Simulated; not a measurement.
# 1T-ZrSSe bilayer (AA) in a perpendicular field

What dipole does a perpendicular field induce in the 1T-ZrSSe bilayer (AA), and does the gap follow? A positive field points along +c.

Calculated with an electronic-structure code; plane-wave DFT, PBEsol-D3(BJ), built-in PAW, in the first sound run; inputs show where later runs differ.

Most raw output is cut from this account.

## (1) Starting point

The cell holds 6 atoms: 2 Se, 2 Zr and 2 S. Its edges and angles: a = 3.740 Å, b = 3.740 Å, c = 50.355 Å, α = 90.0°, β = 90.0°, γ = 120.0°. Regions: layer 1: 1T-ZrSSe, 3 atoms (1 Se, 1 Zr and 1 S); layer 2: 1T-ZrSSe, 3 atoms (1 Se, 1 Zr and 1 S). Vacuum lies along c.

## (2) Relaxing the slab

The starting cell is a guess, so the in-plane lattice and the atoms are relaxed first, with the slab cut off from its images along the normal.

Contents of input.yaml:

```yaml
crystal:
  lattice:
    - [3.74, 0.0, 0.0]
    - [-1.87, 3.2389350102, 0.0]
    - [0.0, 0.0, 50.3545155593]
  atoms:
    - { symbol: Se, position: [0.6666666667, 0.3333333333, 0.4041345602] }
    - { symbol: Zr, position: [0.0, 0.0, 0.4393782857] }
    - { symbol: S, position: [0.3333333333, 0.6666666667, 0.469714732] }
    - { symbol: Se, position: [0.6666666667, 0.3333333333, 0.530285268] }
    - { symbol: Zr, position: [0.0, 0.0, 0.5655289935] }
    - { symbol: S, position: [0.3333333333, 0.6666666667, 0.5958654398] }
  periodic: [true, true, false]
kpoints:
  mp_grid: { grid: [12, 12, 1] }
hamiltonian:
  xc: pbesol
  dispersion: d3bj
scf:
  occupations: { method: fermi_dirac, width: 0.05 }
  convergence: { dr2_threshold: 1.0e-09 }
relax:
  f_tol: 0.004
  max_steps: 90
  cell: {}
output:
  write_potential: true
  write_density: true
  volumetric_format: npy
```

The run is started by

```
dft run input.yaml --threads 4 --pin off --max-ram 6144MiB --backend cpu --events-out ev --progress --plain --runs-dir out
```

It took 59 s on 4 threads of Intel Xeon Platinum 8559C (Emerald Rapids), shared host; peak memory 1.2 GiB; 3.8 min of CPU time.

The steps of the relaxation:

```tsv
step	energy less that of the first step (eV)	largest force component (eV/Å)	volume (Å³)
1	0.0000	1.6196	609.98
2	-0.5691	0.4894	594.82
3	-0.6842	0.1322	581.36
4	-0.7213	0.1207	574.56
5	-0.7236	0.0077	577.28
6	-0.7237	0.0008	576.78
7*	-0.7229	0.0008	576.78
```

Relaxation steps marked * repeat the geometry before them on a plane-wave basis chosen anew for their cell, so energy and pressure can jump there.

Forces are held to the 6 operations that the run works with; a distortion that breaks them can't arise in this run.

```tsv
cell as run	before	after	change
a (Å)	3.740	3.637	-2.8 %
b (Å)	3.740	3.637	-2.8 %
```

The atoms that moved most (Å, along periodic axes as changes of fractional coordinates times the final cell, across vacuum about the mean position):

```tsv
atom	dx	dy	dz	length
Se1	0.000	0.000	0.440	0.440
S6	0.000	0.000	-0.437	0.437
Zr5	0.000	0.000	-0.320	0.320
Zr2	0.000	0.000	0.312	0.312
S3	0.000	0.000	0.197	0.197
Se4	0.000	0.000	-0.191	0.191
```

The relaxed structure:

```cif
data_structure
_symmetry_space_group_name_H-M 'P 1'
_symmetry_Int_Tables_number 1
_cell_length_a 3.6368
_cell_length_b 3.6368
_cell_length_c 50.3545
_cell_angle_alpha 90.000
_cell_angle_beta 90.000
_cell_angle_gamma 120.000
_cell_volume 576.78
loop_
_atom_site_label
_atom_site_type_symbol
_atom_site_fract_x
_atom_site_fract_y
_atom_site_fract_z
_atom_site_occupancy
Se1 Se 0.66667 0.33333 0.41287 1
Zr2 Zr 0.00000 0.00000 0.44558 1
S3 S 0.33333 0.66667 0.47362 1
Se4 Se 0.66667 0.33333 0.52649 1
Zr5 Zr 0.00000 0.00000 0.55917 1
S6 S 0.33333 0.66667 0.58719 1
```

This step gave:

- energy at zero smearing: -20885.9188 eV

The lattice constant a goes from 3.740 to 3.637 Å.

## (3) Single point, field 0

A sawtooth potential applies the field, turning back in the middle of the vacuum. With the dipole correction the typed value is the field outside the slab. The induced dipole is small, so the SCF threshold is tight.

The cell differs from the one that the last finished run ended in (c 50.355 → 26.778 Å).

Contents of input.yaml:

```yaml
crystal:
  lattice:
    - [3.6368149585, 0.0, 0.0]
    - [-1.8184074793, 3.149574143, 0.0]
    - [0.0, 0.0, 26.7778912868]
  atoms:
    - { symbol: Se, position: [0.6666666667, 0.3333333333, 0.3360981604] }
    - { symbol: Zr, position: [0.0, 0.0, 0.3976135413] }
    - { symbol: S, position: [0.3333333333, 0.6666666667, 0.4503463245] }
    - { symbol: Se, position: [0.6666666667, 0.3333333333, 0.5497639489] }
    - { symbol: Zr, position: [0.0, 0.0, 0.6112099523] }
    - { symbol: S, position: [0.3333333333, 0.6666666667, 0.6639018396] }
kpoints:
  mp_grid: { grid: [12, 12, 1] }
  band_path:
    path: [[0, 0, 0], [0.5, 0, 0], [0.33333333, 0.33333333, 0], [0, 0, 0]]
    npoints: 16
hamiltonian:
  xc: pbesol
  dispersion: d3bj
scf:
  occupations: { method: fermi_dirac, width: 0.02585 }
  convergence: { dr2_threshold: 1.0e-10 }
efield:
  axis: 3
  dipole_correction: true
  ramp_position: 0.97
  ramp_width: 0.06
  amplitude: 0
output:
  dos: { projected: true, e_range: [-6, 5] }
  bader: true
  write_potential: true
  write_density: true
  volumetric_format: npy
  elf: true
```

Run time: 20 s. Hardware: 4 threads; peak memory 0.94 GiB; 77 s of CPU time.

This step gave:

| Quantity | Value |
| --- | --- |
| dipole along the normal | 0.001531 e·Å |
| gap along the path | 0.3196 eV |
| smallest direct gap along the path | 1.115 eV |
| step between the vacuum levels | -0.02419 eV |
| ionisation energy, upper face | 5.643 eV |
| electron affinity, upper face | 5.323 eV |
| ionisation energy, lower face | 5.667 eV |
| gap, the smaller of path and mesh | 0.3196 eV |

Running mean over a fixed 2.5 Å (it still follows the layers) of the planar mean; the ramp of the sawtooth is left out. The electron's electrostatic potential energy less the Fermi level by z:

```tsv
z (Å)	electron's electrostatic potential energy less the Fermi level (eV)
4	5.52
5	5.51
6	5.49
7	4.87
8	1.84
9	-2.50
10	-7.71
11	-8.88
12	-4.82
13	-0.322
14	0.151
15	-4.41
16	-8.26
17	-8.63
18	-2.74
19	2.36
20	5.25
21	5.48
22	5.49
23	5.49
```

The density of states has structure finer than the step of the table below, so its rows give means over 0.25 eV, whole bins alone (the curve runs from -6 to 2.16 eV). Peaks (eV: height): -4.620: 9.74, -4.150: 27.5, -3.160: 11.4, -3.110: 23.9, -2.970: 20.5, -2.690: 10.5, -1.450: 8.19.

Density of states against energy, zero at the Fermi level of the run, which the smearing sets inside the gap; means over each step:

energy (eV), density of states (states/eV a cell) and a bar:
```
    -5.50        0.0 
    -5.25        0.3 #
    -5.00        2.9 #######
    -4.75        4.8 ############
    -4.50        4.4 ###########
    -4.25        5.1 #############
    -4.00        7.4 ##################
    -3.75        4.2 ##########
    -3.50        4.3 ###########
    -3.25        7.2 ##################
    -3.00       12.2 ##############################
    -2.75        6.3 ################
    -2.50        4.4 ###########
    -2.25        4.1 ##########
    -2.00        5.0 ############
    -1.75        5.1 #############
    -1.50        7.1 ##################
    -1.25        5.1 #############
    -1.00        2.7 #######
    -0.75        2.0 #####
    -0.50        0.8 ##
    -0.25        0.2 
     0.00        0.0 
     0.25        0.8 ##
     0.50        2.4 ######
     0.75        3.0 #######
     1.00        5.1 #############
     1.25        3.8 #########
     1.50        2.5 ######
     1.75        2.9 #######
     2.00        3.3 ########
```

Projected DOS per atom over height of the atomic layer and energy from the Fermi level. Layers: Se Zr S Se Zr S from below.

Values in states/eV, 22 rows by 6 columns, each cell a mean:
```
0.29 1.29 0.21 0.28 1.29 0.22
0.18 0.96 0.13 0.17 0.96 0.14
0.22 1.49 0.18 0.21 1.50 0.19
0.21 1.44 0.22 0.20 1.47 0.22
0.12 0.83 0.17 0.12 0.83 0.17
0.01 0.11 0.02 0.01 0.12 0.03
0.06 0.01 0.03 0.04 0.01 0.02
0.38 0.10 0.19 0.35 0.07 0.22
0.76 0.21 0.41 0.75 0.19 0.42
1.81 0.44 0.88 1.72 0.42 0.85
1.57 0.42 0.75 1.53 0.38 0.73
1.38 0.42 0.62 1.19 0.34 0.70
1.07 0.56 0.71 1.00 0.52 0.60
0.94 0.78 1.31 1.25 1.28 1.99
1.32 1.76 2.54 0.73 1.37 2.21
0.88 0.54 0.67 0.60 0.63 1.31
1.06 0.83 1.25 0.77 0.82 1.52
0.31 0.34 0.68 0.70 0.58 0.80
0.29 0.83 1.70 1.02 0.70 0.64
0.19 0.36 0.52 0.33 0.30 0.27
0.00 0.00 0.00 0.00 0.00 0.00
0.00 0.00 0.00 0.00 0.00 0.00
```
Columns: height of the atomic layer (Å) from 9 to 17.8 (not evenly spaced); rows upwards: energy from the Fermi level (eV) from -5.96 to 2.14.

Electronic bands along the path, in eV, zero at the Fermi level of the run, which the smearing sets inside the gap:

```tsv
point	band 31	band 32	band 33	band 34	band 35	band 36	band 37	band 38
Γ	-0.32	-0.32	-0.15	-0.15	0.96	0.96	1.00	1.00
halfway	-1.40	-1.29	-1.09	-0.91	0.64	0.68	2.17	2.26
M	-2.22	-1.46	-1.41	-1.15	0.17	0.29	2.80	2.82
halfway	-2.53	-2.18	-1.99	-1.73	0.94	1.17	2.66	2.66
K	-2.43	-2.43	-2.35	-2.11	1.83	1.86	2.15	2.30
halfway	-1.95	-1.89	-1.25	-1.10	1.17	1.29	1.63	1.83
Γ	-0.32	-0.32	-0.15	-0.15	0.96	0.96	1.00	1.00
```

Valence density in the ca plane at fractional y = 0.000, with atoms of Zr within 0.2 Å of it. It is the smooth field of the valence electrons, not physical close to the nuclei.

Values in e/Å³, 6 rows by 16 columns, each cell a mean:
```
0.0 0.0 0.0 0.0 0.0 0.0 0.0 0.2 2.5 2.2 0.1 0.0 0.1 0.4 3.2 1.3
0.0 0.0 0.0 0.0 0.0 0.0 0.1 0.2 0.5 0.5 0.2 0.1 0.1 0.3 0.6 0.3
0.0 0.0 0.0 0.0 0.0 0.0 0.2 0.4 0.2 0.2 0.3 0.1 0.3 0.3 0.2 0.3
0.0 0.0 0.0 0.0 0.0 0.0 0.1 0.3 0.2 0.2 0.3 0.1 0.2 0.3 0.2 0.3
0.0 0.0 0.0 0.0 0.0 0.0 0.1 0.2 1.0 0.9 0.2 0.0 0.1 0.3 1.3 0.5
0.0 0.0 0.0 0.0 0.0 0.0 0.0 0.2 2.8 2.5 0.1 0.0 0.1 0.4 3.5 1.6
```
Columns run along c (16.0 Å, from fractional 0.07 to 0.67 of the cell), rows up along a (3.6 Å). Atoms in or near the plane, at fractional coordinates: Zr at (0.40, 0.00), Zr at (0.61, 0.00).

Electrostatic potential energy in the ca plane at fractional y = 0.000, with atoms of Zr within 0.2 Å of it. With pseudopotentials it is smooth inside the atoms' cores, unlike the true potential.

Ten even steps from '0' (-61 eV) to '9' (6 eV), each cell a mean:
```
99999999999999999850002789999999974000379999
99999999999999999874225899999999986323689999
99999999999999999987678899999999988767889999
99999999999999998998889999999999899888999999
99999999999999988899999989999998899999998999
99999999999999988899999989999998899999999999
99999999999999999988888999999999998888899999
99999999999999999876457899999999987545789999
99999999999999999862004789999999985101589999
99999999999999999840001689999999973000379999
```
Columns run along c (16.0 Å, from fractional 0.13 to 0.72 of the cell; values clipped at the 3rd and 97th percentile), rows up along a (3.6 Å). Atoms in or near the plane, at fractional coordinates: Zr at (0.40, 0.00), Zr at (0.61, 0.00).

ELF in the ca plane at fractional y = 0.000, with atoms of Zr within 0.2 Å of it. It is the smooth field of the valence electrons, not physical close to the nuclei.

Ten even steps from '0' (0.00) to '9' (0.79), each cell a mean:
```
00000000000000000011117958920000001112985971
00000000000000000124324899512210012432599841
00000000000000012467752333247631036774233335
00000000000000025789985212589851158998421369
00000000000000136899997424799962168998632589
00000000000000135899986323799962158998622479
00000000000000013678874212368851147886311247
00000000000000001245533676324420024553367523
00000000000000000012216989821100001212798961
00000000000000000001018726930000000102962881
```
Columns run along c (16.0 Å, from fractional 0.07 to 0.67 of the cell), rows up along a (3.6 Å). Atoms in or near the plane, at fractional coordinates: Zr at (0.40, 0.00), Zr at (0.61, 0.00).

The gap is 0.32 eV, with the valence edge 5.64 eV and the conduction edge 5.32 eV under the upper vacuum level.

## (4) Single point, field 0.05 V/Å

Changes to input.yaml since step 3:

```diff
@@ -28,6 +28,4 @@
   ramp_width: 0.06
-  amplitude: 0
+  amplitude: 0.05
 output:
-  dos: { projected: true, e_range: [-6, 5] }
-  bader: true
   write_potential: true
@@ -35,2 +33 @@
   volumetric_format: npy
-  elf: true
```

Run time: 7.9 s. Hardware: 4 threads; peak memory 0.84 GiB; 30 s of CPU time.

The dipole is 0.0336 e·Å, 0.0321 e·Å from its value without field, and the gap 0.324 eV.

## (5) Single point, field -0.05 V/Å

Changes to input.yaml since step 4:

```diff
@@ -28,3 +28,3 @@
   ramp_width: 0.06
-  amplitude: 0.05
+  amplitude: -0.05
 output:
```

The job ended after 8.6 s (4 threads; peak memory 0.83 GiB; 33 s of CPU time).

The dipole is -0.0305 e·Å, -0.0321 e·Å from its value without field, and the gap 0.308 eV.

## (6) Atoms held, field 0.1 V/Å

Changes to input.yaml since step 5:

```diff
@@ -28,3 +28,3 @@
   ramp_width: 0.06
-  amplitude: -0.05
+  amplitude: 0.1
 output:
```

The job ended after 7.8 s (4 threads; peak memory 0.83 GiB; 30 s of CPU time).

The dipole is 0.0657 e·Å, 0.0642 e·Å from its value without field, and the gap 0.322 eV.

## (7) Atoms held, field 0.2 V/Å

Changes to input.yaml since step 6:

```diff
@@ -28,3 +28,3 @@
   ramp_width: 0.06
-  amplitude: 0.1
+  amplitude: 0.2
 output:
```

The job ended after 8.3 s (4 threads; peak memory 0.83 GiB; 32 s of CPU time).

The dipole is 0.130 e·Å, 0.128 e·Å from its value without field, and the gap 0.299 eV.

## (8) Atoms held, field 0.3 V/Å

Changes to input.yaml since step 7:

```diff
@@ -28,4 +28,6 @@
   ramp_width: 0.06
-  amplitude: 0.2
+  amplitude: 0.3
 output:
+  dos: { projected: true, e_range: [-6, 5] }
+  bader: true
   write_potential: true
@@ -33 +35,2 @@
   volumetric_format: npy
+  elf: true
```

Run time: 21 s. Hardware: 4 threads; peak memory 0.91 GiB.

The dipole is 0.194 e·Å, 0.193 e·Å from its value without field, and the gap 0.262 eV.

## (9) Response, atoms held

This step: plane-wave DFT, PBEsol-D3(BJ), built-in PAW; response to a field along the normal, atoms held.

The dipoles give the slope, and the difference of two potentials shows where the field is screened.

This step gave:

```yaml
equivalent_conductor_thickness_p_eps_0ae: 10.14 Å
distance_between_the_outer_atoms: 8.778 Å
```

Table of dipole of the cell by applied field:

```tsv
applied field (V/Å)	dipole of the cell (e·Å)
-0.050	-0.0305
0.000	0.00153
0.050	0.0336
0.100	0.0657
0.200	0.130
0.300	0.194
```

Local field over the applied field, running mean. From the potentials at -0.05 and 0.05 V/Å; running mean over 2.5 Å. The local field over applied field by z:

z (Å), local field over applied field and a bar:
```
      4.5      0.999 ##############################
      5.0      0.997 ##############################
      5.5      0.990 ##############################
      6.0      0.969 #############################
      6.5      0.917 ###########################
      7.0      0.809 ########################
      7.5      0.648 ###################
      8.0      0.469 #############
      8.5      0.293 ########
      9.0      0.149 ###
      9.5      0.071 #
     10.0      0.044 
     10.5      0.037 
     11.0      0.044 
     11.5      0.068 #
     12.0      0.111 ##
     12.5      0.163 ####
     13.0      0.195 #####
     13.5      0.200 #####
     14.0      0.178 ####
     14.5      0.123 ###
     15.0      0.071 #
     15.5      0.046 
     16.0      0.039 
     16.5      0.045 
     17.0      0.070 #
     17.5      0.130 ###
     18.0      0.248 #######
     18.5      0.413 ############
     19.0      0.592 #################
     19.5      0.764 #######################
     20.0      0.893 ###########################
     20.5      0.960 #############################
     21.0      0.987 ##############################
     21.5      0.996 ##############################
     22.0      0.999 ##############################
     22.5      1.000 ##############################
```

Electrons, planar mean, per unit field. Table of induced electron density by z:

z (Å), induced electron density (e/Å³ per V/Å) and a bar from the least value:
```
      4.5    0.00000 ###############
      5.0    0.00001 ###############
      5.5    0.00004 ###############
      6.0    0.00014 ###############
      6.5    0.00040 ################
      7.0    0.00109 ###################
      7.5    0.00251 #########################
      8.0    0.00370 ##############################
      8.5    0.00206 #######################
      9.0    0.00059 #################
      9.5    0.00060 #################
     10.0   -0.00064 ############
     10.5   -0.00018 ##############
     11.0    0.00035 ################
     11.5   -0.00001 ###############
     12.0   -0.00039 #############
     12.5   -0.00155 ########
     13.0   -0.00138 #########
     13.5    0.00070 ##################
     14.0    0.00173 ######################
     14.5    0.00081 ##################
     15.0    0.00045 #################
     15.5   -0.00015 ##############
     16.0   -0.00061 ############
     16.5    0.00016 ###############
     17.0    0.00026 ################
     17.5   -0.00052 #############
     18.0   -0.00114 ##########
     18.5   -0.00361 
     19.0   -0.00311 ##
     19.5   -0.00146 #########
     20.0   -0.00053 #############
     20.5   -0.00017 ##############
     21.0   -0.00005 ###############
     21.5   -0.00002 ###############
     22.0    0.00000 ###############
     22.5    0.00000 ###############
```

The smaller of the gaps on the path and on the k-mesh, counted as 0 under 0.03 eV. Gap against applied field:

```tsv
applied field (V/Å)	gap (eV)
-0.050	0.308
0.000	0.320
0.050	0.324
0.100	0.322
0.200	0.299
0.300	0.262
```

By hand: between -0.05 and 0.05 V/Å the dipole changes by 0.06417 e·Å, a slope of 0.6417 e·Å²/V. A perfect conductor of thickness t has p = ε₀AEt, so t = 180.95 × 0.6417 / 11.454 = 10.14 Å (e/ε₀ = 180.95 V·Å, A in Å²).

The induced dipole is that of a conductor 10.14 Å thick.

## (10) Relaxing in the field, field 0.1 V/Å

This step: plane-wave DFT, PBEsol-D3(BJ), built-in PAW.

Now the atoms may follow the field. A weak field makes forces of meV/Å to tens of meV/Å, so the force tolerance is set well below the usual one.

Changes to input.yaml since step 8:

```diff
@@ -14,5 +14,2 @@
   mp_grid: { grid: [12, 12, 1] }
-  band_path:
-    path: [[0, 0, 0], [0.5, 0, 0], [0.33333333, 0.33333333, 0], [0, 0, 0]]
-    npoints: 16
 hamiltonian:
@@ -28,6 +25,7 @@
   ramp_width: 0.06
-  amplitude: 0.3
+  amplitude: 0.1
+relax:
+  f_tol: 0.001
+  max_steps: 60
 output:
-  dos: { projected: true, e_range: [-6, 5] }
-  bader: true
   write_potential: true
@@ -35,2 +33 @@
   volumetric_format: npy
-  elf: true
```

Elapsed: 16 s, on 4 threads; peak memory 0.75 GiB.

No atom moved by 0.005 Å in the relaxation.

Numbers from this step:

| Item | Value |
| --- | --- |
| dipole along the normal | 0.06669 e·Å |

The relaxation took 5 steps and lowered the energy by 4.6e-5 eV; the largest force on the free atoms ends at 4.8e-5 eV/Å.

The dipole is 0.0667 e·Å, 0.0652 e·Å from its value without field, and the gap on the mesh 0.322 eV.

## (11) Relaxing in the field, field -0.1 V/Å

The opposite sign, again from the field-free geometry; the difference of the two cancels what relaxes without a field.

Changes to input.yaml since step 10:

```diff
@@ -25,3 +25,3 @@
   ramp_width: 0.06
-  amplitude: 0.1
+  amplitude: -0.1
 relax:
```

It took 14 s on 4 threads; peak memory 0.77 GiB; 55 s of CPU time.

No atom moved by 0.005 Å in the relaxation.

This step gave:

```
dipole along the normal : -0.06377 e·Å
```

The relaxation took 5 steps and lowered the energy by 6.0e-5 eV; the largest force on the free atoms ends at 7.8e-5 eV/Å.

The dipole is -0.0638 e·Å, -0.0653 e·Å from its value without field, and the gap on the mesh 0.297 eV.

[end of part 1 of 2]

[Logs are printed without paths, hosts, clocks, repeated set-up lines and the standing remarks that a program may print on its own settings, such as how far it seeks lower states.]

[Hosts, paths, dates, database ids (printed as entryN), source tags and the programs' standing remarks are cut or masked in the printed files.]

[Maps of the electrostatic potential energy from the program leave out the sawtooth potential of an applied field or a dipole correction, so their vacuum need not be flat; planar profiles and work functions include it.]

[The density of states shown here was stored with 400 of the rows of the run's finer table, so its peaks can read low, often by over a quarter, or be missed, and its means over a window can be off by a tenth or more.]
